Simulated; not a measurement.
Entries from a set of simulations; values are calculated unless marked as measured.

```json
{"subject": "SiHg2 (model cell, started as antifluorite): phonons and vibrational spectra", "lattice_ang": [[0.0, 3.2134, 3.2134], [3.2134, 0.0, 3.2134], [3.2134, 3.2134, 0.0]], "atoms": [["Si", 0.0, 0.0, 0.0], ["Hg", 0.25, 0.25, 0.25], ["Hg", 0.75, 0.75, 0.75]], "method": "DFT PBEsol, scalar-relativistic, plane waves, PAW", "program": "unnamed code", "settings_of_one_run": "cutoff 420 eV, 12×12×12 k-mesh, 4×4×4 q-mesh, Methfessel-Paxton occupations, smearing width 0.15 eV", "cost": "2 runs, 21 min in all on 4 threads of Arm Neoverse V1, shared host (the runs of this entry)", "notes": "The structure was built from a prototype and need not be the compound’s stable phase. The program’s warnings: phonon interpolation lacks quadrupole term and vibrations at or below zero. With no gap, or one that is small against the smearing, the frequencies hang on the k mesh and the smearing, most of all near Kohn anomalies. Spin-orbit coupling is left out, which can matter for the heavy elements here. The starting cell was built on a prototype and not taken from a measurement, so the phase need not exist. These are harmonic frequencies at zero temperature: anharmonic shifts, linewidths and thermal expansion are left out.", "results": {"space_group_within_0p01_a": "Fm-3m", "volume_per_atom": "22.1 Å³", "electronic_character": "no gap on this mesh", "highest_optical_mode_at_the_zone_centre_no_lo_to_term": "127 cm⁻¹", "lowest_optical_zone_centre_mode": "71.5 cm⁻¹", "lowest_mode_on_the_q_mesh_acoustic_modes_at_gamma_apart": "-15.4 cm⁻¹", "highest_frequency_on_the_path_or_at_a_solved_wavevector": "215 cm⁻¹", "imaginary_modes_on_the_4x4x4_q_mesh": "yes"}}
```

[Logs are printed without paths, hosts, clocks, repeated set-up lines and the standing remarks that a program may print on its own settings, such as how far it seeks lower states.]

[Hosts, paths, dates, database ids (printed as entryN), source tags and the programs' standing remarks are cut or masked in the printed files.]
